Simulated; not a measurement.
# Stack of 2H-MoSe2 under 2H-VSSe, unshifted in a perpendicular field, part 2 of 4

Aim: how the stack of 2H-MoSe2 under 2H-VSSe, unshifted screens a field along its normal, and what the field does to its bands. A positive field points along +c.

Plane-wave DFT, PBE-D3(BJ), built-in PAW (the session's first sound run).

So far. Step 2 (Relaxing the slab): The lattice constant a goes from 3.285 to 3.250 Å.

### Step 3. Single point, field 0

A sawtooth potential applies the field, turning back in the middle of the vacuum. With the dipole correction the typed value is the field outside the slab. The induced dipole is small, so the SCF threshold is tight.

The cell differs from the one that the last finished run ended in (c 50.997 → 28.081 Å).

input.yaml

```yaml
crystal:
  lattice:
    - [3.2497753414, 0.0, 0.0]
    - [-1.6248876707, 2.8143880022, 0.0]
    - [0.0, 0.0, 28.0806164524]
  atoms:
    - { symbol: Se, position: [0.3333333333, 0.6666666667, 0.3205057843] }
    - { symbol: Mo, position: [0.0, 0.0, 0.3805671878] }
    - { symbol: Se, position: [0.3333333333, 0.6666666667, 0.4406114238] }
    - { symbol: Se, position: [0.3333333333, 0.6666666667, 0.5702826368], spin: -0.05 }
    - { symbol: V, position: [0.0, 0.0, 0.6290626368], spin: 0.75 }
    - { symbol: S, position: [0.3333333333, 0.6666666667, 0.6794942157], spin: -0.01 }
magnetization:
  spin_polarized: true
kpoints:
  mp_grid: { grid: [18, 18, 1] }
  band_path:
    path: [[0, 0, 0], [0.5, 0, 0], [0.33333333, 0.33333333, 0], [0, 0, 0]]
    npoints: 16
hamiltonian:
  xc: pbe
  dispersion: d3bj
scf:
  occupations: { method: fermi_dirac, width: 0.02585 }
  convergence: { dr2_threshold: 1.0e-10 }
efield:
  axis: 3
  dipole_correction: true
  ramp_position: 0.97
  ramp_width: 0.06
  amplitude: 0
output:
  dos: { projected: true, e_range: [-6, 5] }
  bader: true
  write_potential: true
  write_density: true
  volumetric_format: npy
  elf: true
```

Command:

```
$ dft run input.yaml --threads 4 --pin off --max-ram 12288MiB --backend cpu --events-out ev --progress --plain --runs-dir out
```

Numbers of over 12 decimals in the logs are rounded to 6 here.

What it wrote:

```text
[...]
Crystal: 6 atoms, lattice volume = 256.829 Å³
Basis set: ecut = 420 eV, 5109 PW (Γ)
Bands: 50, of which v1, the nominal top of the filled ones, is band 41 counted from 1 (40 counted from 0)
Symmetry: 6 space group operations
k-points: 37 of 324 (time reversal used)
[...]
Starting moments: Σ|m| = 0.81 μB on 3 of 6 sites
[...]
SCF iter   1: F=—  HF=-25184.374909 eV  |F-HF|=—  |Δ(HF+E_count)|=         —  Δρ=2.31e-2 (↑2.31e-2 ↓1.96e-2)  dr2=7.41e0  dr2_m=1.32e-1  M=0.303 μB ∫|m|=0.369 μB  β_m=0.53  ethr=3.10e-3  p=0.000 e·Å  D=2.42e-6 V/Å  ΔV_dip=-0.00 eV  dr2_dipole=3.68e-1  V_vac-E_F(+/−)=6.10/6.10 eV  ⟨swp⟩=9.2  Hψ=15801  notcnv=0  defer=1
[...]
efield: sawtooth ramp at fractional position 0.9700 (set: `efield.ramp_position`, or a place that a band, a saddle search or an elastic batch's reference lends), width 0.0600; the density the first Hamiltonian is built on has a dipole p = 0.000 e·Å; the dipole correction subtracts the counter field D = 2.42e-6 V/Å, which shifts the + side's vacuum level by -0.00 eV against the − side's; the planar-averaged density in the ramp window peaks in size at 1.3e-5 e/Å³
[...]
SCF iter   2: F=—  HF=-25183.801248 eV  |F-HF|=—  |Δ(HF+E_count)|=   5.74e-1  Δρ=1.10e-2 (↑1.10e-2 ↓9.76e-3)  dr2=1.42e0  dr2_m=1.70e-2  M=0.376 μB ∫|m|=0.421 μB  β_m=0.41  ethr=3.10e-3  p=0.008 e·Å  D=5.90e-3 V/Å  ΔV_dip=-0.17 eV  dr2_dipole=1.43e-1  V_vac-E_F(+/−)=5.70/5.87 eV  ⟨swp⟩=2.1  Hψ=6050  notcnv=0  defer=103
density mixer auto → msr1: a metal under ldos (density of states about μ 0.88 of a free-electron gas's, 38 screened modes)
SCF iter   3: F=—  HF=-25184.180971 eV  |F-HF|=—  |Δ(HF+E_count)|=   3.80e-1  Δρ=5.70e-3 (↑4.22e-3 ↓5.70e-3)  dr2=1.23e-1  dr2_m=2.36e-2  M=0.577 μB ∫|m|=0.640 μB  β_m=0.53  ethr=1.76e-3  p=-0.016 e·Å  D=-1.15e-2 V/Å  ΔV_dip=0.32 eV  dr2_dipole=3.78e-3  V_vac-E_F(+/−)=5.55/5.23 eV  ⟨swp⟩=2.0  Hψ=5269  notcnv=0  defer=103
[...]
SCF iter  18: F=-25184.323033 eV  HF=-25184.323033 eV  |F-HF|=1.46e-11  |Δ(HF+E_count)|=  1.06e-10  Δρ=4.14e-8 (↑4.14e-8 ↓3.54e-8)  dr2=2.11e-11  dr2_m=1.65e-12  M=0.938 μB ∫|m|=1.168 μB  ethr=1.00e-12  p=-0.029 e·Å  D=-2.07e-2 V/Å  ΔV_dip=0.58 eV  dr2_dipole=1.00e-13  V_vac-E_F(+/−)=5.78/5.20 eV  ⟨swp⟩=11.9  Hψ=12864  notcnv=0
SCF 1 converged in 18 iterations: F = -25184.323033 eV  dr2 = 2.11e-11
[...]
NSCF: frozen V_eff on 49 k-points
efield: sawtooth ramp at fractional position 0.9700 (kept from the solve that this one continues, or follows in the run), width 0.0600; the density the first Hamiltonian is built on has a dipole p = -0.029 e·Å; the dipole correction subtracts the counter field D = -2.07e-2 V/Å, which shifts the + side's vacuum level by +0.58 eV against the − side's; the planar-averaged density in the ramp window peaks in size at 1.3e-5 e/Å³
SCF converged after 18 iterations
Magnetization: 0.9379 μB (40.9690 up, 40.0310 down)
Absolute magnetization: 1.1636 μB (∫|ρ↑−ρ↓|, with the PAW one-centre terms)
[...]
Per-site moments (μB) at R_I (Å): [(8.923164803676184e-5, 1.040681), (-0.00078377, 1.040548), (-0.000130098, 1.040548), (-0.053481, 1.030817), (0.781755, 0.969667), (-0.00489228, 0.969667)]
Free energy (F): -25184.323033 eV
[...]
Internal energy: -25184.320343 eV  (E = F + TS)
E sigma→0 (E₀):  -25184.321688 eV
Entropy (-TS):   -0.002690 eV (-0.448 meV/atom)
Fermi energy:    1.990942 eV
Dipole field:    D = -0.020668 V/Å  (p = -0.029334 e·Å, saw-weighted, corrected)
Work function:   Φ+ = 5.7792 eV   Φ− = 5.1988 eV
Levels:          The Fermi level and band energies are counted from a zero that moves with the ramp; work functions are not
[...]
--- Band table (eV; the first three rows and the last of 74) ---
  k-point 0 ↑: bands = [... 37 lower, 1.0349, 1.0349, 1.5865, 2.0527, 4.4338, 4.4338, 4.6907, 4.6907, ... 5 higher]
  k-point 1 ↑: bands = [... 37 lower, 0.9871, 1.0614, 1.5952, 2.0308, 4.3316, 4.4440, 4.4813, 4.6505, ... 5 higher]
  k-point 2 ↑: bands = [... 37 lower, 0.8648, 1.1381, 1.5834, 1.9527, 4.0006, 4.1504, 4.3465, 4.4767, ... 5 higher]
  k-point 36 ↓: bands = [... 37 lower, -0.3425, 0.6155, 1.9501, 2.6187, 3.6123, 3.6820, 4.3135, 4.5603, ... 5 higher]
--- Bader charges: 6 sites ---
  site symbol  charge [e]  shift [e]    m [muB]
     0     Se     -0.4803     0.0005     0.0001
     1     Mo      0.9607     0.0011    -0.0010
     2     Se     -0.4768     0.0005    -0.0005
     3     Se     -0.5914     0.0006    -0.0348
     4      V      1.3446     0.0017     0.9077
     5      S     -0.7568     0.0012     0.0664
  estimated error of the sums over rays = 8.4e-4 e
```

It took 55 s on 4 threads of Intel Xeon Platinum 8488C (Sapphire Rapids), shared host; peak memory 1.4 GiB; 3.5 min of CPU time.

Numbers from this step:

| Item | Value |
| --- | --- |
| energy at zero smearing | -25184.3217 eV |
| total moment | 0.9379 μB |
| site moments | 8.92e-5, -7.84e-4, -1.30e-4, -0.05348, 0.7818, -0.004892 μB |
| work function, upper face | 5.779 eV |
| work function, lower face | 5.199 eV |
| dipole along the normal | -0.02933 e·Å |
| step between the vacuum levels | 0.5804 eV |

Running mean over a fixed 2.8 Å (it still follows the layers) of the planar mean; the ramp of the sawtooth is left out. Table of electron's electrostatic potential energy less the Fermi level by z:

z (Å), electron's electrostatic potential energy less the Fermi level (eV) and a bar from the least value:
```
        4       5.20 #############################
        5       5.20 #############################
        6       5.14 #############################
        7       4.11 ###########################
        8       0.62 ####################
        9      -3.96 ###########
       10      -9.29 
       11      -9.46 
       12      -6.69 #####
       13      -0.85 #################
       14       1.86 ######################
       15       0.52 ####################
       16      -3.20 ############
       17      -6.45 ######
       18      -7.24 ####
       19      -4.53 ##########
       20       0.29 ###################
       21       4.71 ############################
       22       5.73 ##############################
       23       5.78 ##############################
       24       5.78 ##############################
       25       5.78 ##############################
```

The density of states has structure finer than the step of the table below, so its rows give means over 0.2 eV, whole bins alone (the curve runs from -6 to 1.99 eV). Peaks (eV: height): total -5.01: 9.38, -3.99: 9.27, -3.63: 7.37, -3.52: 7.74, -1.37: 9.93, -0.40: 8.13, 1.86: 9.13; up -5.01: 4.70, -3.63: 4.71, -2.20: 4.86, -1.45: 4.96, -0.57: 5.25, -0.40: 6.26, 1.20: 6.33; down -5.01: 4.68, -3.99: 4.71, -3.52: 5.38, -1.37: 6.12, -1.01: 4.82, 1.88: 5.61, 1.97: 7.30.

The density of states by energy, zero at the Fermi level; means over each step; values in states/eV a cell:

| energy (eV) | total | up | down |
| --- | --- | --- | --- |
| -5.8 | 0.816 | 0.457 | 0.358 |
| -5.6 | 2.06 | 1.15 | 0.911 |
| -5.4 | 2.54 | 1.30 | 1.24 |
| -5.2 | 4.16 | 2.23 | 1.92 |
| -5.0 | 6.73 | 3.49 | 3.25 |
| -4.8 | 4.89 | 2.27 | 2.62 |
| -4.6 | 4.85 | 2.86 | 1.99 |
| -4.4 | 3.39 | 1.10 | 2.28 |
| -4.2 | 2.13 | 1.16 | 0.970 |
| -4.0 | 5.47 | 2.82 | 2.66 |
| -3.8 | 6.19 | 3.40 | 2.79 |
| -3.6 | 6.53 | 3.26 | 3.26 |
| -3.4 | 3.01 | 1.28 | 1.72 |
| -3.2 | 4.96 | 2.43 | 2.53 |
| -3.0 | 5.12 | 2.62 | 2.49 |
| -2.8 | 5.23 | 2.75 | 2.48 |
| -2.6 | 4.91 | 2.68 | 2.23 |
| -2.4 | 4.60 | 2.20 | 2.40 |
| -2.2 | 6.03 | 3.21 | 2.82 |
| -2.0 | 5.29 | 2.34 | 2.95 |
| -1.8 | 4.77 | 2.23 | 2.54 |
| -1.6 | 5.80 | 3.09 | 2.71 |
| -1.4 | 7.22 | 4.13 | 3.09 |
| -1.2 | 6.34 | 3.15 | 3.19 |
| -1.0 | 5.02 | 1.84 | 3.18 |
| -0.8 | 4.66 | 2.31 | 2.35 |
| -0.6 | 5.84 | 3.88 | 1.95 |
| -0.4 | 4.85 | 3.16 | 1.69 |
| -0.2 | 1.64 | 1.12 | 0.527 |
| 0.0 | 1.12 | 0.405 | 0.715 |
| 0.2 | 2.00 | 0 | 2.00 |
| 0.4 | 1.27 | 0 | 1.27 |
| 0.6 | 0.770 | 0.162 | 0.608 |
| 0.8 | 0.938 | 0.604 | 0.334 |
| 1.0 | 1.70 | 1.55 | 0.147 |
| 1.2 | 3.42 | 3.42 | 0 |
| 1.4 | 1.80 | 1.55 | 0.253 |
| 1.6 | 3.31 | 1.76 | 1.55 |
| 1.8 | 6.11 | 2.93 | 3.18 |

Projected DOS per atom over height of the atomic layer and energy from the Fermi level. Layers: Se Mo Se Se V S from below.

Ten even steps from '0' (0.00 states/eV) to '9' (2.40 states/eV), each cell a mean:
```
292191
010140
000180
000030
000050
000030
152041
262241
232643
343644
443222
434244
232245
343224
333212
333425
334313
101324
323324
545212
212101
000000
```
Columns: height of the atomic layer (Å) from 9 to 19.1 (not evenly spaced); rows upwards: energy from the Fermi level (eV) from -5.96 to 1.96.

Projected DOS per atom, spin up over height of the atomic layer and energy from the Fermi level. Layers: Se Mo Se Se V S from below.

Values in states/eV, 22 rows by 6 columns, each cell a mean:
```
0.31 1.25 0.27 0.19 0.59 0.22
0.04 0.14 0.05 0.29 0.95 0.14
0.01 0.06 0.02 0.33 1.93 0.18
0.00 0.00 0.00 0.02 0.42 0.02
0.00 0.00 0.00 0.00 0.00 0.00
0.01 0.10 0.02 0.01 0.20 0.06
0.19 0.72 0.25 0.12 1.00 0.21
0.36 0.81 0.36 0.21 0.90 0.25
0.33 0.45 0.34 0.56 0.50 0.27
0.48 0.57 0.38 0.90 0.72 0.51
0.48 0.55 0.46 0.36 0.25 0.23
0.48 0.47 0.49 0.28 0.56 0.46
0.26 0.37 0.26 0.35 0.64 0.61
0.43 0.57 0.43 0.36 0.35 0.53
0.44 0.40 0.42 0.24 0.18 0.33
0.50 0.44 0.43 0.50 0.38 0.66
0.45 0.43 0.52 0.49 0.26 0.50
0.14 0.11 0.15 0.35 0.20 0.33
0.37 0.36 0.37 0.48 0.36 0.59
0.61 0.60 0.63 0.38 0.24 0.40
0.24 0.21 0.26 0.23 0.12 0.19
0.10 0.08 0.11 0.06 0.03 0.05
```
Columns: height of the atomic layer (Å) from 9 to 19.1 (not evenly spaced); rows upwards: energy from the Fermi level (eV) from -5.96 to 1.96.

Projected DOS per atom, spin down over height of the atomic layer and energy from the Fermi level. Layers: Se Mo Se Se V S from below.

Values in states/eV, 22 rows by 6 columns, each cell a mean:
```
0.24 1.10 0.23 0.26 1.81 0.09
0.09 0.28 0.11 0.03 0.10 0.00
0.00 0.00 0.00 0.00 0.05 0.01
0.00 0.00 0.00 0.02 0.34 0.05
0.00 0.00 0.00 0.08 1.28 0.13
0.01 0.10 0.01 0.03 0.57 0.09
0.19 0.72 0.25 0.05 0.01 0.03
0.35 0.80 0.34 0.29 0.23 0.11
0.34 0.43 0.36 1.00 0.53 0.49
0.46 0.59 0.36 0.67 0.32 0.49
0.49 0.56 0.48 0.30 0.37 0.46
0.48 0.47 0.49 0.31 0.44 0.54
0.26 0.37 0.26 0.36 0.43 0.59
0.42 0.57 0.43 0.34 0.21 0.47
0.45 0.40 0.43 0.29 0.17 0.39
0.46 0.40 0.41 0.64 0.31 0.76
0.49 0.47 0.55 0.35 0.14 0.31
0.16 0.13 0.15 0.53 0.32 0.63
0.36 0.35 0.37 0.46 0.24 0.49
0.60 0.59 0.62 0.33 0.14 0.26
0.24 0.22 0.27 0.21 0.08 0.14
0.10 0.08 0.11 0.01 0.00 0.00
```
Columns: height of the atomic layer (Å) from 9 to 19.1 (not evenly spaced); rows upwards: energy from the Fermi level (eV) from -5.96 to 1.96.

Deep bands are left out, so band numbers here count from the lowest band kept and differ from the log's. The electronic bands at the labelled points (eV, zero at the Fermi level; # counts the bands kept):

| point | up #12 | up #13 | up #14 | up #15 | down #11 | down #12 | down #13 | down #14 |
| --- | --- | --- | --- | --- | --- | --- | --- | --- |
| Γ | -0.96 | -0.40 | 0.06 | 2.44 | -0.60 | -0.60 | -0.40 | 0.97 |
| halfway | -1.18 | -0.86 | -0.53 | 1.26 | -1.15 | -1.02 | -0.85 | 0.32 |
| M | -0.81 | -0.72 | -0.56 | 0.96 | -0.91 | -0.76 | -0.56 | 0.02 |
| halfway | -1.44 | -0.40 | -0.27 | 0.85 | -2.13 | -1.31 | -0.27 | 0.39 |
| K | -1.54 | -0.20 | -0.04 | 0.59 | -2.33 | -1.38 | -0.04 | 0.63 |
| halfway | -0.92 | -0.73 | -0.53 | 1.13 | -1.25 | -0.87 | -0.71 | 0.28 |
| Γ | -0.96 | -0.40 | 0.06 | 2.44 | -0.60 | -0.60 | -0.40 | 0.97 |

Spin density in the ca plane at fractional y = 0.667, with atoms of Se and S within 0.2 Å of it.

Values in units of 1e-2 e/Å³, 5 rows by 16 columns, each cell a mean:
```
 0.0  0.0  0.0  0.0  0.0  0.0 -0.1 -0.1  3.4  4.3  0.3  0.0  0.0  0.0  0.0  0.0
 0.0  0.0  0.0  0.0  0.0  0.0 -0.3 -0.6  2.2  2.6  0.0  0.1  0.0  0.0  0.0  0.0
 0.0  0.0  0.0  0.0  0.0  0.0 -0.4 -0.9 -0.2 -0.2 -0.3  1.2  0.1  0.0  0.0  0.0
 0.0  0.0  0.0  0.0  0.0  0.0 -0.4  0.0 -0.7 -0.7  0.3  1.7  0.1  0.0  0.0  0.0
 0.0  0.0  0.0  0.0  0.0  0.0 -0.4 -1.1  1.3  1.4 -0.4  0.3  0.0  0.0  0.0  0.0
```
Columns run along c (16.0 Å, from fractional 0.31 to 0.88 of the cell), rows up along a (3.2 Å). Atoms in or near the plane, at fractional coordinates: Se at (0.32, 0.33), Se at (0.44, 0.33), Se at (0.57, 0.33), S at (0.68, 0.33).

Valence density in the ca plane at fractional y = 0.667, with atoms of Se and S within 0.2 Å of it. It is the smooth field of the valence electrons, not physical close to the nuclei.

Ten steps, logarithmic in the rise over the least value, from '0' (0 e/Å³) to '9' (27 e/Å³), each cell a mean:
```
11112221111000000001111111111000000000000000
11112221111000000000111111111000000000000000
22211211222110000012221111122110000000000000
55321112345321000124542111233321000000000000
98521112589631000248973111232332000000000000
99621112589731001258973111232332000000000000
65321112356421000135642111233321000000000000
22211211222210000012221111122210000000000000
```
Columns run along c (16.0 Å, from fractional 0.31 to 0.88 of the cell), rows up along a (3.2 Å). Atoms in or near the plane, at fractional coordinates: Se at (0.32, 0.33), Se at (0.44, 0.33), Se at (0.57, 0.33), S at (0.68, 0.33).

ELF of down spins in the ca plane at fractional y = 0.667, with atoms of Se and S within 0.2 Å of it. It is the smooth field of the valence electrons, not physical close to the nuclei.

Ten even steps from '0' (0.00) to '9' (0.92), each cell a mean:
```
33312321233210000123442111133321000000000000
23212321233210000112332100122210000000000000
77632223577763102567775201477765310000000000
77763136777897205888787524788899752000000000
43664236643798316985357525762599963100000000
33664236632798316985257525751499974100000000
77763136777897205897677524887899852000000000
77642224677774102677776312588876420000000000
```
Columns run along c (16.0 Å, from fractional 0.31 to 0.88 of the cell), rows up along a (3.2 Å). Atoms in or near the plane, at fractional coordinates: Se at (0.32, 0.33), Se at (0.44, 0.33), Se at (0.57, 0.33), S at (0.68, 0.33).

The work function of the upper face is 5.78 eV.

### Step 4. Single point, field 0.05 V/Å

input.yaml, as its differences from that of step 3:

```diff
@@ -30,6 +30,4 @@
   ramp_width: 0.06
-  amplitude: 0
+  amplitude: 0.05
 output:
-  dos: { projected: true, e_range: [-6, 5] }
-  bader: true
   write_potential: true
@@ -37,2 +35 @@
   volumetric_format: npy
-  elf: true
```

What it wrote:

```text
[...]
Crystal: 6 atoms, lattice volume = 256.829 Å³
Basis set: ecut = 420 eV, 5109 PW (Γ)
Bands: 50, of which v1, the nominal top of the filled ones, is band 41 counted from 1 (40 counted from 0)
Symmetry: 6 space group operations
k-points: 37 of 324 (time reversal used)
[...]
Starting moments: Σ|m| = 0.81 μB on 3 of 6 sites
[...]
k-point 0 ↑: bands = [... 37 lower, 1.0434, 1.0434, 1.5777, 2.0635, 4.4438, 4.4438, 4.6985, 4.6985, ... 5 higher]
  k-point 1 ↑: bands = [... 37 lower, 0.9957, 1.0601, 1.5873, 2.0415, 4.3417, 4.4542, 4.4892, 4.6582, ... 5 higher]
  k-point 2 ↑: bands = [... 37 lower, 0.8732, 1.1289, 1.5770, 1.9636, 4.0076, 4.1612, 4.3561, 4.4620, ... 5 higher]
  k-point 36 ↓: bands = [... 37 lower, -0.3535, 0.6247, 1.9393, 2.6273, 3.6014, 3.6897, 4.3088, 4.5618, ... 5 higher]
[key lines of the parts left out:]
SCF converged after 20 iterations
Magnetization: 0.9377 μB (40.9689 up, 40.0311 down)
Free energy (F): -25184.322318 eV
Fermi energy:    1.999529 eV
Dipole field:    D = 0.000478 V/Å  (p = 0.000679 e·Å, saw-weighted, corrected)
```

It took 43 s on 4 threads; peak memory 1.4 GiB.

The dipole is 6.8e-4 e·Å, 0.0300 e·Å from its value without field.

### Step 5. Single point, field -0.05 V/Å

input.yaml, as its differences from that of step 4:

```diff
@@ -30,3 +30,3 @@
   ramp_width: 0.06
-  amplitude: 0.05
+  amplitude: -0.05
 output:
```

What it wrote:

```text
[...]
Crystal: 6 atoms, lattice volume = 256.829 Å³
Basis set: ecut = 420 eV, 5109 PW (Γ)
Bands: 50, of which v1, the nominal top of the filled ones, is band 41 counted from 1 (40 counted from 0)
Symmetry: 6 space group operations
k-points: 37 of 324 (time reversal used)
[...]
Starting moments: Σ|m| = 0.81 μB on 3 of 6 sites
[...]
k-point 0 ↑: bands = [... 37 lower, 1.0288, 1.0288, 1.5935, 2.0443, 4.4262, 4.4262, 4.6851, 4.6851, ... 5 higher]
  k-point 1 ↑: bands = [... 37 lower, 0.9811, 1.0640, 1.6014, 2.0224, 4.3240, 4.4363, 4.4756, 4.6450, ... 5 higher]
  k-point 2 ↑: bands = [... 37 lower, 0.8587, 1.1460, 1.5885, 1.9443, 3.9955, 4.1420, 4.3393, 4.4885, ... 5 higher]
  k-point 36 ↓: bands = [... 37 lower, -0.3337, 0.6084, 1.9581, 2.6124, 3.6204, 3.6768, 4.3168, 4.5601, ... 5 higher]
[key lines of the parts left out:]
SCF converged after 18 iterations
Magnetization: 0.9380 μB (40.9690 up, 40.0310 down)
Free energy (F): -25184.325256 eV
Fermi energy:    1.984969 eV
Dipole field:    D = -0.041996 V/Å  (p = -0.059606 e·Å, saw-weighted, corrected)
```

Wall time 42 s (4 threads); peak memory 1.4 GiB.

The dipole is -0.0596 e·Å, -0.0303 e·Å from its value without field.

### Step 6. Atoms held, field 0.1 V/Å

input.yaml, as its differences from that of step 5:

```diff
@@ -28,5 +28,5 @@
   dipole_correction: true
-  ramp_position: 0.97
-  ramp_width: 0.06
-  amplitude: -0.05
+  ramp_position: 0.9555
+  ramp_width: 0.0837
+  amplitude: 0.1
 output:
```

What it wrote:

```text
[...]
Crystal: 6 atoms, lattice volume = 256.829 Å³
Basis set: ecut = 420 eV, 5109 PW (Γ)
Bands: 50, of which v1, the nominal top of the filled ones, is band 41 counted from 1 (40 counted from 0)
Symmetry: 6 space group operations
k-points: 37 of 324 (time reversal used)
[...]
Starting moments: Σ|m| = 0.81 μB on 3 of 6 sites
[...]
k-point 0 ↑: bands = [... 37 lower, 1.0626, 1.0626, 1.5712, 2.0846, 4.4646, 4.4646, 4.7163, 4.7163, ... 5 higher]
  k-point 1 ↑: bands = [... 37 lower, 1.0148, 1.0676, 1.5822, 2.0627, 4.3624, 4.4751, 4.5070, 4.6761, ... 5 higher]
  k-point 2 ↑: bands = [... 37 lower, 0.8924, 1.1234, 1.5739, 1.9849, 4.0244, 4.1827, 4.3762, 4.4482, ... 5 higher]
  k-point 36 ↓: bands = [... 37 lower, -0.3625, 0.6437, 1.9293, 2.6464, 3.5914, 3.7080, 4.3072, 4.5718, ... 5 higher]
[key lines of the parts left out:]
SCF converged after 21 iterations
Magnetization: 0.9374 μB (40.9687 up, 40.0313 down)
Free energy (F): -25184.323093 eV
Fermi energy:    2.019053 eV
Dipole field:    D = 0.021276 V/Å  (p = 0.030198 e·Å, saw-weighted, corrected)
```

Run time: 48 s. Hardware: 4 threads; peak memory 1.4 GiB; 3.1 min of CPU time.

The dipole is 0.0302 e·Å, 0.0595 e·Å from its value without field.

(Part 2 of 4 ends here.)

[Logs are printed without paths, hosts, clocks, repeated set-up lines and the standing remarks that a program may print on its own settings, such as how far it seeks lower states.]

[Hosts, paths, dates, database ids (printed as entryN), source tags and the programs' standing remarks are cut or masked in the printed files.]

[Maps of the electrostatic potential energy from the program leave out the sawtooth potential of an applied field or a dipole correction, so their vacuum need not be flat; planar profiles and work functions include it.]
